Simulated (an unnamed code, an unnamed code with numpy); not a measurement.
# RbCuBr2 (invented, CuAu-ordered zincblende type): band edges against volume, part 4 of 4

Wanted: the band edges of RbCuBr2 (invented, CuAu-ordered zincblende type) over a range of volumes. The cell was relaxed beforehand at this level; its volume lies 14.5 % under that of the starting entry.

unnamed code; DFT PBEsol, scalar-relativistic, plane waves, PAW.

So far, gap (eV): step 3 (curvature at the band edges) 1.08; step 9 (V/V0 1.03) 1.05; step 12 (V/V0 0.97) 1.11; step 15 (V/V0 0.94) 1.14; step 18 (V/V0 0.9) 1.11.

### Step 19. Another volume, V/V0 0.85

The next volume of the series.

The cell differs from the one that the last finished run ended in (a 4.121 → 4.162 Å, b 4.121 → 4.162 Å, c 7.162 → 6.633 Å).

input.yaml

```yaml
crystal:
  lattice:
    - [4.1617730257, 0.0, 0.0]
    - [0.0, 4.1617730257, 0.0]
    - [0.0, 0.0, 6.6332385662]
  atoms:
    - { symbol: Rb, position: [0.0, 0.0, 0.0] }
    - { symbol: Cu, position: [0.5, 0.5, 0.5] }
    - { symbol: Br, position: [0.0, 0.5, 0.3381170566] }
    - { symbol: Br, position: [0.5, 0.0, 0.6618829434] }
kpoints:
  mp_grid: { grid: [6, 6, 4] }
hamiltonian:
  xc: pbesol
scf:
  occupations: { method: gaussian, width: 0.02 }
output:
  forces: true
  stress: true
  eigenvalues: true
relax:
  adjacent_minimum: "off"
  f_tol: 0.001
  max_steps: 60
  cell: { stress_tol: 0.02, fix: [volume] }
```

On the command line:

```console
$ dft run input.yaml --threads 4 --pin off --max-ram 8192MiB --backend cpu --events-out ev --progress --plain --runs-dir out
```

Numbers of over 12 decimals in the logs are rounded to 6 here.

What it wrote:

```text
[...]
Crystal: 4 atoms, lattice volume = 114.890 Å³
Basis set: ecut = 420 eV, 2215 PW (Γ), exchange–correlation on 60×60×90 points (8 copies of the dense FFT grid, shifted against one another)
Bands: 26, of which v1, the nominal top of the filled ones, is band 21 counted from 1 (20 counted from 0)
Symmetry: 8 space group operations
[...]
k-points: 30 of 144 (time reversal used)
[...]
--- Relaxed structure (9 steps of the walk, 9 accepted, 2 SCFs on fresh bases) ---
[...]
cell:  # Å, volume = 114.8900 Å³
    - [3.968894, 0, 0]
    - [0, 3.968894, 0.0]
    - [0, 0.0, 7.293624]
  atoms:
    - { symbol: Rb, position: [0, 0, 5.230396762197512e-19] }
    - { symbol: Cu, position: [0.500000, 0.500000, 0.5] }
    - { symbol: Br, position: [0, 0.500000, 0.322765] }
    - { symbol: Br, position: [0.500000, 0, 0.677235] }
[key lines of the parts left out:]
SCF converged after 7 iterations
Free energy (F): -15281.840951 eV
Fermi energy:    6.181125 eV
P = ⅓ Tr σ = 4.4056 GPa (44.056 kbar)
```

Wall time 13 s (4 threads of Intel Xeon 6975P-C (Granite Rapids), shared host); peak memory 0.52 GiB.

The relaxation ends with a largest force component of 7.2e-5 eV/Å.

### Step 20. Band mesh and path, V/V0 0.85

input.yaml

```yaml
crystal:
  lattice:
    - [3.9688941823, 0.0, 0.0]
    - [0.0, 3.9688941823, 0.0]
    - [0.0, 0.0, 7.2936238029]
  atoms:
    - { symbol: Rb, position: [0.0, 0.0, 0.0] }
    - { symbol: Cu, position: [0.5, 0.5, 0.5] }
    - { symbol: Br, position: [0.0, 0.5, 0.3227647674] }
    - { symbol: Br, position: [0.5, 0.0, 0.6772352326] }
kpoints:
  mp_grid: { grid: [6, 6, 4] }
  band_path:
    path:
      - [[0.0, 0.0, 0.0], [0.0, 0.5, 0.0], [0.5, 0.5, 0.0], [0.0, 0.0, 0.0], [0.0, 0.0, 0.5], [0.0, 0.5, 0.5], [0.5, 0.5, 0.5], [0.0, 0.0, 0.5]]
      - [[0.0, 0.5, 0.0], [0.0, 0.5, 0.5]]
      - [[0.5, 0.5, 0.0], [0.5, 0.5, 0.5]]
    npoints: 8
hamiltonian:
  xc: pbesol
scf:
  occupations: { method: gaussian, width: 0.01 }
  n_extra_bands: 10
output:
  eigenvalues: true
  boltztrap: { nscf_kmesh: [10, 10, 6] }
checkpoint:
  read: start.run
  write: ck
  compress: false
  write_wavefunctions: false
  write_every: 100000
```

What it wrote:

```text
[...]
Crystal: 4 atoms, lattice volume = 114.890 Å³
Basis set: ecut = 420 eV, 2273 PW (Γ)
Bands: 31, of which v1, the nominal top of the filled ones, is band 21 counted from 1 (20 counted from 0)
Symmetry: 8 space group operations
[...]
k-points: 30 of 144 (time reversal used)
[...]
--- Band table (eV; the first three rows and the last of 30) ---
  k-point 0: bands = [... 17 lower, 4.4001, 5.4494, 5.6010, 5.6010, 6.6908, 8.5042, 9.7679, 10.9329, ... 6 higher]
  k-point 1: bands = [... 17 lower, 4.3994, 5.3020, 5.6360, 5.6360, 7.2030, 8.6757, 9.4942, 10.5543, ... 6 higher]
  k-point 2: bands = [... 17 lower, 4.3979, 5.2077, 5.6713, 5.6713, 7.9615, 8.5486, 9.3753, 9.8648, ... 6 higher]
  k-point 29: bands = [... 17 lower, 4.3197, 4.3352, 4.5778, 4.9508, 8.7422, 9.3635, 9.3635, 10.8811, ... 6 higher]
[key lines of the parts left out:]
SCF converged after 3 iterations
Free energy (F): -15281.840990 eV
Fermi energy:    6.181074 eV
```

Wall time 4.6 s (4 threads); peak memory 0.53 GiB; 18 s of CPU time.

### Step 21. Curvature at the band edges, V/V0 0.85

input.yaml, the sections that differ from step 20:

```yaml
kpoints:
  mp_grid: { grid: [6, 6, 4] }
output:
  eigenvalues: true
  eigenstates:
    kpoints:
      - [0.0, 0.0, 0.0]
      - [0.005053353, 0.0, 0.0]
      - [0.0, 0.005053353, 0.0]
      - [0.0, 0.0, 0.00928653]
      - [0.00357326, 0.00357326, 0.0]
      - [0.00357326, -0.00357326, 0.0]
      - [0.00357326, 0.0, 0.006566569]
      - [0.00357326, 0.0, -0.006566569]
      [... 98 more points cut here ...]
# crystal, hamiltonian, scf, checkpoint: as in step 20
```

What it wrote:

```text
[...]
Crystal: 4 atoms, lattice volume = 114.890 Å³
Basis set: ecut = 420 eV, 2273 PW (Γ)
Bands: 31, of which v1, the nominal top of the filled ones, is band 21 counted from 1 (20 counted from 0)
Symmetry: 8 space group operations
[...]
k-points: 30 of 144 (time reversal used)
[...]
--- Band table (eV; the first three rows and the last of 30) ---
  k-point 0: bands = [... 17 lower, 4.4001, 5.4494, 5.6010, 5.6010, 6.6908, 8.5042, 9.7679, 10.9329, ... 6 higher]
  k-point 1: bands = [... 17 lower, 4.3994, 5.3020, 5.6360, 5.6360, 7.2030, 8.6757, 9.4942, 10.5543, ... 6 higher]
  k-point 2: bands = [... 17 lower, 4.3979, 5.2077, 5.6713, 5.6713, 7.9615, 8.5486, 9.3753, 9.8648, ... 6 higher]
  k-point 29: bands = [... 17 lower, 4.3197, 4.3352, 4.5778, 4.9508, 8.7422, 9.3635, 9.3635, 10.8811, ... 6 higher]
[key lines of the parts left out:]
SCF converged after 3 iterations
Free energy (F): -15281.840990 eV
Fermi energy:    6.181074 eV
```

Elapsed: 4 s, on 4 threads; peak memory 0.55 GiB.

Principal masses from central differences at 0.008 and 0.03 1/Å; none where several bands meet, where no mass tensor could be fitted or where the gap at the point is too small for a parabola. Band extrema:

```tsv
band	point	k1	k2	k3	valleys in the zone	degeneracy	E - E_VBM (eV)	direct gap there (eV)	m1 (m_e)	m2 (m_e)	m3 (m_e)	DOS mass of one valley (m_e)	conductivity mass (m_e)	non-parabolicity (1/eV)
conduction	Γ	0	0	0	1	1	1.02	1.09	0.28	0.28	0.28	0.28	0.28	-
valence	Z	0	0	-0.5	1	2	0	2.29	-	-	-	-	-	-
```

At V/V0 = 0.85 the gap is 1.02 eV, from Z to Γ, against 1.11 eV (Z to Γ) at 0.9.

### Step 22. The series

This step: DFT PBEsol, scalar-relativistic, plane waves, PAW (unnamed code with numpy post-processing).

Series, by row:

```tsv
V/V0	pressure (GPa)	gap (eV)	VBM	CBM	electron conductivity mass (m_e)	hole conductivity mass (m_e)
1.06	-1.11	1.016	Γ-M 0.27	Γ	0.328	2.56
1.03	-0.6	1.049	Γ-M 0.25	Γ	0.323	2.45
1	0	1.081	Γ-M 0.22	Γ	0.317	2.34
0.97	0.68	1.11	Γ-M 0.18	Γ	0.31	2.22
0.94	1.45	1.137	Γ-M 0.15	Γ	0.303	2.11
0.9	2.64	1.105	Z	Γ	0.293	2.84
0.85	4.41	1.02	Z	Γ	0.28	2.17
```

The gap by pressure:

```tsv
pressure (GPa)	gap (eV)
-1.11	1.02
-0.60	1.05
0.00	1.08
0.68	1.11
1.45	1.14
2.64	1.11
4.41	1.02
```

### Step 23. Outcome

| Item | Value |
| --- | --- |
| V/V0, first and last | 1.06 and 0.85 |
| pressure (GPa), first and last | -1.11 and 4.41 |
| gap (eV), first and last | 1.016 and 1.020 |
| VBM, first and last | Γ-M 0.27 and Z |
| electron conductivity mass (m_e), first and last | 0.328 and 0.28 |
| hole conductivity mass (m_e), first and last | 2.56 and 2.17 |

In words: A parabola through the 4 points from -1.1 to 0.7 GPa with the conduction minimum at Γ gives a gap of 1.08 eV and a slope of 49 meV/GPa at zero pressure. The gap rises and then falls with pressure. A real crystal may change phase within this range. Semilocal functionals usually give gaps that are too small, and light masses that are too light along with them. Spin–orbit coupling is left out, which can shift and split bands of the heavier elements. The structure was built on a prototype and is not known to exist; its stability against other structures was not tested.

[Launcher and loader lines and one remark on files are left out of these logs.]

[Logs are printed without paths, hosts, clocks, repeated set-up lines and the standing remarks that a program may print on its own settings, such as how far it seeks lower states.]

[Hosts, paths, dates, database ids (printed as entryN), source tags and the programs' standing remarks are cut or masked in the printed files.]
